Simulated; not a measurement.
# Random rock-salt alloy of NbC and TiC (64 atoms): a short ab initio trajectory, part 2 of 2

Wanted: a short trajectory of random rock-salt alloy of NbC and TiC (64 atoms) with its pair distributions.

Kohn-Sham DFT, PBE, PAW (set soft_2), plane waves.

The cell: 24 Ti, 32 C and 8 Nb. The host structure and its lattice constant were typed by rule, without a check against the phase diagram.

So far. Step 2 (Dynamics started at 900 K): Over the second half of 61 fs the temperature averages 537 K, rising from about 418 to 670 K (means over the first and last quarter of that half). The conserved energy stays within 0.16 meV/atom, peak to peak. From first frame to last C has the largest mean square displacement, 0.015 Å² at the end; the farthest move is 0.27 Å. The mean temperature of 537 K lies well off the 900 K of the input, so the thermostat hasn't yet brought the run to equilibrium.

**4. Single point at the last frame**

The last frame is solved again with fuller output, to read the electronic structure of a thermally displaced geometry.

The input, input.yaml:

```yaml
crystal:
  lattice:
    - [8.727, 0.0, 0.0]
    - [0.0, 8.727, 0.0]
    - [0.0, 0.0, 8.727]
  atoms:
    - { symbol: Ti, position: [0.00362, 0.99901, 0.98761] }
    - { symbol: C, position: [0.25105, 0.00678, 0.00071] }
    - { symbol: Nb, position: [0.99919, 0.26282, 0.25789] }
    - { symbol: C, position: [0.23449, 0.23861, 0.24895] }
    [... 54 atom lines left out ...]
    - { symbol: Ti, position: [0.50525, 0.75875, 0.73813] }
    - { symbol: C, position: [0.75895, 0.7462, 0.75915] }
    - { symbol: Ti, position: [0.75116, 0.49582, 0.74857] }
    - { symbol: C, position: [0.50623, 0.49905, 0.74956] }
    - { symbol: Ti, position: [0.74929, 0.74006, 0.49607] }
    - { symbol: C, position: [0.50286, 0.75181, 0.50329] }
kpoints:
  mp_grid: { grid: [2, 2, 2] }
hamiltonian:
  xc: pbe
scf:
  occupations: { method: fermi_dirac, width: 0.025 }
output:
  forces: true
  stress: true
  populations: true
  dos:
    method: { smearing: { sigma: 0.1 } }
    de: 0.1
    projected: { site_lists: { C: [C], Nb: [Nb], Ti: [Ti] } }
  eigenvalues: true
  write_density: true
  write_potential: true
  volumetric_format: npy
  elf: true
```

The run is started by

```
$ dft run input.yaml --threads 8 --pin off --max-ram 15872MiB --backend cpu --events-out ev --progress --plain --runs-dir out
```

Numbers of over 12 decimals in the logs are rounded to 6 here.

The program printed:

```text
[...]
Crystal: 64 atoms, lattice volume = 664.653 Å³
Basis set: ecut = 420 eV, 13037 PW (Γ), exchange–correlation on 120×120×120 points (8 copies of the dense FFT grid, shifted against one another)
Bands: 324, of which v1, the nominal top of the filled ones, is band 260 counted from 1 (259 counted from 0)
Symmetry: 1 space group operations
[...]
k-points: 8
[...]
SCF iter   1: F=—  HF=-104485.606249 eV  |F-HF|=—  |Δ(HF+E_count)|=         —  Δρ=4.74e-3  dr2=2.75e-1  ethr=1.77e-3  ⟨swp⟩=4.1  Hψ=9399  notcnv=0  defer=8
[...]
SCF iter   8: F=-104485.565990 eV  HF=-104485.565990 eV  |F-HF|=1.65e-8  |Δ(HF+E_count)|=   5.28e-8  Δρ=1.37e-6  dr2=2.44e-8  ethr=1.92e-11  ⟨swp⟩=13.6  Hψ=15974  notcnv=0
SCF 1 converged in 8 iterations: F = -104485.565990 eV  dr2 = 2.44e-8
[...]
SCF converged after 8 iterations
Free energy (F): -104485.565990 eV
[...]
Internal energy: -104485.515802 eV  (E = F + TS)
E sigma→0 (E₀):  -104485.540896 eV
Entropy (-TS):   -0.050188 eV (-0.784 meV/atom)
Fermi energy:    16.263298 eV
[...]
--- Forces (eV/Å), atoms counted from 1 ---
  atom   1  Ti    -0.76031799    -0.08146982     1.48363920
  atom   2  C     -0.51046494    -0.80055770    -0.74543972
  atom   3  Nb    -0.61720350    -2.62098290    -0.89401932
  atom   4  C      1.99600646     0.92756653     0.01575684
  atom   5  Ti    -1.85415960     0.87711864     1.33504552
  atom   6  C     -0.52819254     0.02714141     0.09412602
  atom   7  Ti    -0.23238526     1.85006484    -0.91717006
  atom   8  C     -1.78181819     0.62613734     0.30282898
  atom   9  Ti     0.03020962    -0.05229494    -1.19787484
  atom  10  C     -0.15799001    -1.70966750     0.19558541
  atom  11  Ti     1.77378055    -0.45490189     0.42030229
  atom  12  C      1.82423840    -0.22252514    -0.02160379
  atom  13  Ti     0.32127737     0.34297180     0.66990984
  atom  14  C      0.74876414     0.95232685     0.34515760
[...]
atom  63  Ti     0.69981431     1.22756910     0.46037814
  atom  64  C      0.25262366    -0.42338512    -1.11178168
  max |Σ_I F_I| component: 2.02e-5 eV/Å
--- Stress (GPa, compression-positive) ---
        5.559653       0.169675       0.066627
        0.169675       5.815767      -0.189323
        0.066627      -0.189323       3.375715
  P = ⅓ Tr σ = 4.9170 GPa (49.170 kbar)
--- Band table (eV; the first three rows and the last of 8) ---
[...]
--- Löwdin populations: 64 sites ---
  site symbol       q [e]
     0     Ti     11.1534
     1      C      4.7492
     2     Nb     12.3213
[...]
63      C      4.7686
  spilling = 0.002993 (of n_electrons = 520.000000)
```

It took 41 s on 8 threads of Arm Neoverse V2, shared host; peak memory 7.7 GiB.

Read from the output:

```
free energy                             : -104485.5660 eV
free energy per atom                    : -1632.5870 eV/atom
SCF cycles                              : 8
pressure                                : 4.917 GPa
r.m.s. force component                  : 0.996 eV/Å
longest force                           : 3.059 eV/Å
Fermi energy                            : 16.26 eV
levels partly filled by over 2 per cent : 18
spilling of the projection              : 0.002993
```

Length of the force by element:

```tsv
element	coordination	atoms	mean length of the force (eV/Å)	spread	least	most
C	all	32	1.56	0.736	0.373	3.06
Nb	all	8	1.82	0.574	1.16	2.84
Ti	all	24	1.56	0.583	0.655	2.52
```

Löwdin charges by element (they lack the spilled electrons, 0.024 e an atom on average):

```tsv
element	coordination	atoms	mean charge (e)	spread	least	most
C	all	32	-0.744	0.0265	-0.797	-0.701
Nb	all	8	0.661	0.0161	0.636	0.685
Ti	all	24	0.837	0.0089	0.821	0.858
```

Charge against the make-up of the first shell:

```tsv
Nb neighbours of C	atoms	mean charge (e)
0	4	-0.788
1	12	-0.758
2	12	-0.73
3	4	-0.703
```

States in the cell by windows of 1 eV, zero at the Fermi level; the larger projections on atomic orbitals stand beside the total:

```tsv
from (eV)	to (eV)	total	Ti d	C p	Nb d	C s
-18	-14	0.0	0.0	0.0	0.0	0.0
-14	-13	0.2	0.0	0.0	0.0	0.1
-13	-12	4.5	0.0	0.1	0.0	1.8
-12	-11	14.8	1.0	0.4	1.4	7.7
-11	-10	38.2	5.6	0.6	3.3	24.6
-10	-9	6.3	0.7	0.1	0.2	4.9
-9	-7	0.0	0.0	0.0	0.0	0.0
-7	-6	6.0	1.1	2.7	1.1	0.2
-6	-5	26.2	4.8	13.0	4.6	0.7
-5	-4	37.7	7.2	21.2	6.0	0.7
-4	-3	66.1	21.6	33.4	8.3	0.8
-3	-2	44.2	17.1	21.8	3.8	0.6
-2	-1	11.3	4.0	5.7	1.4	0.0
-1	0	9.3	4.1	3.6	1.5	0.0
0	1	31.5	17.4	7.5	5.4	0.4
1	2	45.2	32.4	5.2	6.5	0.5
```

The stored curve holds about 265 of the 520 electrons; the rest, give or take the few that broadening carries across the Fermi level, lie in deeper levels below its range.

The levels nearest the highest filled one (over half full), pooled over k-points and spins:

```tsv
level less the highest filled one (eV)	occupation
-0.0602	1.86
-0.0524	1.81
-0.021	1.46
-0.0096	1.26
-0.0069	1.21
0	1.07
0.0044	0.985
0.0296	0.524
0.0325	0.48
0.0353	0.44
0.0432	0.342
0.0549	0.228
```

Valence density in the ac plane at fractional y = 0.243, with atoms of Nb and C and Ti within 0.2 Å of it. It is the smooth field of the valence electrons, not physical close to the nuclei.

Ten even steps from '_' (0.20 × 1e0 e/Å³) to '@' (9.75 × 1e0 e/Å³), each cell a mean:
```
....____::**##--____......______::====--______..
__________..::____________________::::..________
________________________________________________
______________________....______________________
++..______....______..--==::______....______..++
@@==____......______::======..____......____==@@
##--____......______..==++--..____......____--##
::____________________::::..__________________::
________________________________________________
__________....______________________..__________
..______::====::________..______..==**--______..
....____--++====..____......____::##@@**..____..
....____::====--______......____..++##==..____..
__________..::..________..________..::..________
________________________________________________
..____________________________________________..
==::______....________::==..______....______..--
====..__......______::##@@++..__........____::==
==--____......______::##%%++..____....______..==
....__________________::--..__________________..
________________________________________________
__________....____________________....__________
..______..++++::______..________..====::________
....____--%%@@++____......______--++====..____..
```
Columns run along a (8.7 Å), rows up along c (8.7 Å). Atoms in or near the plane, at fractional coordinates: Nb at (0.00, 0.26), C at (0.23, 0.25), Ti at (0.24, 0.00), C at (0.01, 0.00), Ti at (0.99, 0.75), C at (0.23, 0.75), Nb at (0.24, 0.51), C at (0.00, 0.50), Ti at (0.50, 0.24), C at (0.74, 0.25), Nb at (0.74, 0.00), C at (0.48, 0.99), Nb at (0.50, 0.75), C at (0.76, 0.75) and more.

Electrostatic potential energy in the ac plane at fractional y = 0.243, with atoms of Nb and C and Ti within 0.2 Å of it. With pseudopotentials it is smooth inside the atoms' cores, unlike the true potential.

Ten even steps from '_' (-64 eV) to '@' (16 eV), each cell a mean:
```
..==%%%%**++++++%%@@**::==%%@@%%==____::##@@%%==
##%%@@@@%%****##@@@@%%##%%@@@@@@##====**%%@@@@%%
@@@@@@@@@@@@%%@@@@@@@@@@@@@@@@@@@@%%%%%%@@@@@@@@
##%%@@@@@@@@@@@@@@@@%%##**##%%@@@@@@%%@@@@@@%%##
++**%%@@##==++%%@@@@**::..--##@@@@**++##@@%%**++
++++%%@@++__..##@@%%==____..++%%%%--__==%%%%++++
++**%%@@**::--%%@@%%++..__..**@@%%==..++%%%%**++
**##@@@@@@##%%@@@@@@##==--++%%@@@@%%##%%@@@@##**
%%@@@@@@@@%%%%@@@@@@@@%%%%%%@@@@@@@@@@@@@@@@@@%%
%%@@@@@@##++++##@@@@@@@@@@@@@@@@%%######@@@@@@@@
==##@@%%==....--##@@@@##**%%@@@@##++++++##@@%%++
__++%%##--____..**@@%%--..++@@@@**++++++##@@##..
::**@@%%==____--##@@%%--..++@@@@##++++++##@@%%==
%%@@@@@@##++==**%%@@@@##**%%@@@@%%##**##%%@@@@%%
%%@@@@@@@@%%%%@@@@@@@@@@@@@@@@@@@@@@%%@@@@@@@@%%
++**%%@@@@@@@@@@@@@@@@%%%%%%@@@@@@@@%%@@@@@@%%++
__--##@@%%++++%%@@@@##**++**%%@@%%++==##@@%%++..
__..**%%++__..##@@@@**++++++##@@##..__++@@%%--__
__--##@@**::--##@@@@**++++++##@@%%--::##@@%%++..
++**%%@@@@##%%@@@@@@##**++**%%@@@@%%%%@@@@@@##++
%%@@@@@@@@@@@@@@@@@@@@%%%%%%@@@@@@@@%%@@@@@@@@%%
@@@@@@@@%%####%%@@@@@@@@@@@@@@@@%%**++##@@@@@@@@
++##@@%%**++++**%%@@%%**##@@@@%%++....--##@@@@##
__--%%%%**++++++##%%++..--%%@@##--____..**@@%%--
```
Columns run along a (8.7 Å; values clipped at the 3rd and 97th percentile), rows up along c (8.7 Å). Atoms in or near the plane, at fractional coordinates: Nb at (0.00, 0.26), C at (0.23, 0.25), Ti at (0.24, 0.00), C at (0.01, 0.00), Ti at (0.99, 0.75), C at (0.23, 0.75), Nb at (0.24, 0.51), C at (0.00, 0.50), Ti at (0.50, 0.24), C at (0.74, 0.25), Nb at (0.74, 0.00), C at (0.48, 0.99), Nb at (0.50, 0.75), C at (0.76, 0.75) and more.

Mean Löwdin charges: C -0.74, Nb +0.66, Ti +0.84 e. The charge on C changes by +0.028 e for each Nb neighbour that takes the place of another kind, on average. Within 0.4 eV of the Fermi level the largest share is Ti d (52 % of the projected weight).

Local excerpt of 8 atoms (numbers count through the whole input) about C40, which bears the longest force; x, y, z are measured from there.

```tsv
atom	x	y	z	distance (Å)	bonds	Löwdin charge (e)	Fx	Fy	Fz (eV/Å)
C40	0.00	0.00	0.00	0.00	6	-0.72	2.66	-1.39	0.61
Ti7	-2.02	-0.23	0.08	2.04	6	0.83	-0.23	1.85	-0.92
Ti49	0.19	2.11	0.06	2.12	6	0.84	0.47	0.19	-0.45
Ti35	0.23	-0.06	2.14	2.16	6	0.84	-1.04	-1.43	1.08
Nb43	0.25	-0.07	-2.14	2.16	6	0.66	-1.04	-1.30	-0.23
Ti33	0.15	-2.28	-0.03	2.29	6	0.83	0.39	0.34	0.89
Nb39	2.34	-0.25	0.07	2.36	6	0.64	0.66	2.41	-0.33
C18	-1.90	2.04	0.03	2.78	6	-0.74	-1.02	0.63	0.47
```

The column of bonds counts only the pairs C-Ti within 2.76 Å, C-Nb within 2.81 Å; other neighbours, such as metal atoms beside each other in a compound, aren't counted, and periodic images can show an atom twice.

**5. A run with a doubtful setting**

A doubtful change is made on purpose, to see how the program answers.

This step: Kohn-Sham DFT, PBE+U, PAW (set soft_2), plane waves.

input.yaml, the sections that differ from step 4:

```yaml
hamiltonian:
  xc: pbe
  hubbard: { sites: [{ species: Nb, l: d, u_eff: -5.0 }] }
scf:
  occupations: { method: fermi_dirac, width: 0.025 }
  max_iter: 75
output:
  forces: true
# crystal, kpoints: as in step 4
```

The program printed:

```text
Ti: projections on atomic orbitals take those of the free atom [Ne] 3s2 3p6 3d2 4s2, of charge +0.00 (hamiltonian.pseudopotentials.projection_atoms); the dataset's partial waves leave at most 4.1e-7 of an orbital's norm unspanned inside its sphere
C: projections on atomic orbitals take those of the free atom [He] 2s2 2p2, of charge +0.00 (hamiltonian.pseudopotentials.projection_atoms); the dataset's partial waves leave at most 3.7e-9 of an orbital's norm unspanned inside its sphere
Nb: projections on atomic orbitals take those of the free atom [Ar 3d10] 4s2 4p6 4d4 5s1, of charge +0.00 (hamiltonian.pseudopotentials.projection_atoms); the dataset's partial waves leave at most 4.9e-6 of an orbital's norm unspanned inside its sphere
[...]
Crystal: 64 atoms, lattice volume = 664.653 Å³
Basis set: ecut = 420 eV, 13037 PW (Γ), exchange–correlation on 120×120×120 points (8 copies of the dense FFT grid, shifted against one another)
Bands: 324, of which v1, the nominal top of the filled ones, is band 260 counted from 1 (259 counted from 0)
Symmetry: 1 space group operations
[...]
k-points: 8
[...]
SCF iter   1: F=—  HF=-104578.475589 eV  |F-HF|=—  |Δ(HF+E_count)|=         —  Δρ=1.46e-1  dr2=2.18e2  ethr=3.10e-3  ⟨swp⟩=4.0  Hψ=8930  notcnv=0  defer=41
[...]
SCF iter  14: F=-104533.442716 eV  HF=-104533.442716 eV  |F-HF|=2.19e-8  |Δ(HF+E_count)|=   1.54e-8  Δρ=1.30e-6  dr2=2.78e-8  ethr=1.92e-11  ⟨swp⟩=3.0  Hψ=6794  notcnv=0
SCF 1 converged in 14 iterations: F = -104533.442716 eV  dr2 = 2.78e-8
[...]
SCF converged after 14 iterations
Free energy (F): -104533.442716 eV
[...]
Internal energy: -104533.391581 eV  (E = F + TS)
E sigma→0 (E₀):  -104533.417148 eV
Entropy (-TS):   -0.051136 eV (-0.799 meV/atom)
Fermi energy:    16.165622 eV
[...]
--- Forces (eV/Å), atoms counted from 1 ---
  atom   1  Ti    -0.74403855    -0.09800365     1.51536637
  atom   2  C     -0.49529362    -0.79517924    -0.75038174
  atom   3  Nb    -0.57190487    -2.54247890    -0.92046444
  atom   4  C      2.00460318     0.92050831    -0.00094061
  atom   5  Ti    -1.89851374     0.85050088     1.33818862
  atom   6  C     -0.53665011     0.02256585     0.10988170
  atom   7  Ti    -0.27664931     1.90298216    -0.92235581
  atom   8  C     -1.77690394     0.60086890     0.26046771
  atom   9  Ti     0.05927888    -0.01185549    -1.24677342
  atom  10  C     -0.15230038    -1.69904425     0.18544122
  atom  11  Ti     1.79723994    -0.44371249     0.42831215
  atom  12  C      1.78799227    -0.22399377    -0.01073543
  atom  13  Ti     0.35086100     0.38695710     0.66635445
  atom  14  C      0.73374855     0.93999338     0.34472968
[...]
atom  63  Ti     0.68726900     1.19323897     0.43267582
  atom  64  C      0.26570311    -0.38215888    -1.11863483
  max |Σ_I F_I| component: 1.38e-5 eV/Å
Occupation matrices written to <dir>
```

Wall time 37 s (8 threads); peak memory 8.5 GiB; 4.4 min of CPU time.

The SCF closed, but on a changed input, so its numbers are not taken as the system's.

The fault in the input: a negative U (hamiltonian.hubbard = {"sites": [{"species": "Nb", "l": "d", "u_eff": -5.0}]}). The fix is to take out hamiltonian.hubbard.

Against the single point at the last frame:

| Item | Value |
| --- | --- |
| r.m.s. difference of force components | 32.79 meV/Å |
| longest difference of force vectors | 116.3 meV/Å |
| force difference over r.m.s. force | 3.292 % |

**6. Other settings**

Changed here: hamiltonian.hubbard.double_counting = "fll", hamiltonian.hubbard.sites = [{"species": "Ti", "l": "d", "u_eff": 2.0}], hamiltonian.pseudopotentials.accuracy = "standard", hamiltonian.pseudopotentials.kind = "nc", scf.mixing.algorithm = "anderson" and scf.mixing.beta = 0.2.

This step: Kohn-Sham DFT, PBE+U, norm-conserving pseudopotentials, plane waves.

input.yaml, the sections that differ from step 5:

```yaml
hamiltonian:
  xc: pbe
  hubbard: { sites: [{ species: Ti, l: d, u_eff: 2.0 }], double_counting: fll }
  pseudopotentials: { kind: nc, accuracy: standard }
scf:
  occupations: { method: fermi_dirac, width: 0.025 }
  mixing: { algorithm: anderson, beta: 0.2 }
output:
  forces: true
  stress: true
  populations: true
  dos:
    method: { smearing: { sigma: 0.15 } }
    de: 0.1
    projected: { site_lists: { C: [C], Nb: [Nb], Ti: [Ti] } }
  eigenvalues: true
# crystal, kpoints: as in step 5
```

The program printed:

```text
[...]
Crystal: 64 atoms, lattice volume = 664.653 Å³
Basis set: ecut = 1142.878222 eV, 58077 PW (Γ), exchange–correlation on 200×200×200 points (8 copies of the dense FFT grid, shifted against one another)
Bands: 324, of which v1, the nominal top of the filled ones, is band 260 counted from 1 (259 counted from 0)
Symmetry: 1 space group operations
[...]
k-points: 8
[...]
SCF iter   1: F=—  HF=-57623.648651 eV  |F-HF|=—  |Δ(HF+E_count)|=         —  Δρ=1.67e-1  dr2=2.70e2  ethr=3.10e-3  ⟨swp⟩=5.5  Hψ=8496  notcnv=0  defer=248
[...]
SCF iter  17: F=—  HF=-57566.299936 eV  |F-HF|=—  |Δ(HF+E_count)|=   2.17e-8  Δρ=6.31e-6  dr2=1.43e-7  ethr=8.57e-11  ⟨swp⟩=2.0  Hψ=2856  notcnv=0  defer=358  κ⁻¹=9.0e-6(r=7)
SCF iter  18: F=-57566.299936 eV  HF=-57566.299936 eV  |F-HF|=5.97e-9  |Δ(HF+E_count)|=   2.86e-8  Δρ=4.24e-6  dr2=8.12e-8  ethr=1.92e-11  ⟨swp⟩=21.8  Hψ=16658  notcnv=0
SCF 1 converged in 18 iterations: F = -57566.299936 eV  dr2 = 8.12e-8
SCF converged after 18 iterations
Stability not checked: this state was not tested for a lower state beside it, because the mixer in use, unlike msr1, does not test its closes by its own steps (another_mixer; see scf.mixing.algorithm and scf.lower_state_search)
Free energy (F): -57566.299936 eV
[...]
Internal energy: -57566.245312 eV  (E = F + TS)
E sigma→0 (E₀):  -57566.272624 eV
Entropy (-TS):   -0.054623 eV (-0.853 meV/atom)
Fermi energy:    16.572145 eV
[...]
Σ components = -57566.299936   (vs F -57566.299936, Δ=0.00e0)
--- Forces (eV/Å), atoms counted from 1 ---
  atom   1  Ti    -0.78603466    -0.07859647     1.57272198
  atom   2  C     -0.51411082    -0.80744149    -0.75269690
  atom   3  Nb    -0.61649899    -2.58900192    -0.94783498
  atom   4  C      2.00516662     0.92720490     0.03709253
[...]
atom  64  C      0.26801701    -0.40807826    -1.12624667
  max |Σ_I F_I| component: 3.53e-5 eV/Å
--- Stress (GPa, compression-positive) ---
        7.935045       0.116833       0.097085
        0.116833       7.811367      -0.219376
        0.097085      -0.219376       5.747369
  P = ⅓ Tr σ = 7.1646 GPa (71.646 kbar)
--- Band table (eV; the first three rows and the last of 8) ---
[...]
Occupation matrices written to <dir>
--- Löwdin populations: 64 sites ---
  site symbol       q [e]
     0     Ti     11.0757
     1      C      4.8119
     2     Nb     12.3313
[...]
63      C      4.8318
  spilling = 0.002861 (of n_electrons = 520.000000)
```

Run time: 4 min. Hardware: 8 threads; peak memory 13 GiB; 30 min of CPU time.

The program notes that it cut back its work space to fit the memory limit. Further notices: filled band counts differ across k points.

Geometry and reference: those of the single point at the last frame.

Forces differ from those of the single point at the last frame by 39 meV/Å r.m.s., 4.0 % of their size; the pressure by +2.2 GPa. It took 4 min and 18 cycles; the reference's time can't be set against it, since the two runs asked for unlike analyses.

**7. Cost against change**

Each row is set against the single point at the last frame (Kohn-Sham DFT, PBE, PAW (set soft_2), plane waves; r.m.s. force component 0.996 eV/Å). Times are for 8 threads of Arm Neoverse V2, shared host. The reference's time includes ELF and grids, which some other runs skip.

```tsv
run	Δ force, r.m.s. (meV/Å)	share of r.m.s. force (%)	Δ pressure (GPa)	cycles	time	host memory (GiB)
reference	-	-	-	8	41 s	7.7
hamiltonian.hubbard.double_counting = "fll", hamiltonian.hubbard.sites = [{"species": "Ti", "l": "d", "u_eff": 2.0}], hamiltonian.pseudopotentials.accuracy = "standard", hamiltonian.pseudopotentials.kind = "nc", scf.mixing.algorithm = "anderson" and scf.mixing.beta = 0.2	39.5	3.96	2.25	18	4 min	13
```

**8. Summary of results**

```
mean temperature, second half                                : 537.3 K
temperature swing, second half                               : 130.5 K
slope of the conserved energy against time, by least squares : -0.0285 meV/atom/ps
free energy per atom                                         : -1632.5870 eV/atom
density                                                      : 5.687 g/cm³
pressure                                                     : 4.917 GPa
r.m.s. force component                                       : 0.996 eV/Å
wall time of the 4 DFT runs                                  : 6.9 min
```

In words: Over the second half of 61 fs the temperature averages 537 K, rising from about 418 to 670 K (means over the first and last quarter of that half). The conserved energy stays within 0.16 meV/atom, peak to peak. The mean temperature of 537 K lies well off the 900 K of the input, so the thermostat hasn't yet brought the run to equilibrium. The run spans 0.06 ps, too short for its means to be equilibrium values. Counting bonds as in the table, all C atoms have 6, all Nb atoms have 6 and all Ti atoms have 6 bonded neighbours. 18 levels are partly filled, by over 2 % (on the run's k-points): no clear gap opens at this level.

**Limits.** The dynamics ran on a 1×1×1 mesh and the single point on 2×2×2, so their forces and energies differ by that too. The pressure of 4.9 GPa is that of one thermal frame at a volume set beforehand, without the kinetic term.

[Logs are printed without paths, hosts, clocks, repeated set-up lines and the standing remarks that a program may print on its own settings, such as how far it seeks lower states.]

[Hosts, paths, dates, database ids (printed as entryN), source tags and the programs' standing remarks are cut or masked in the printed files.]
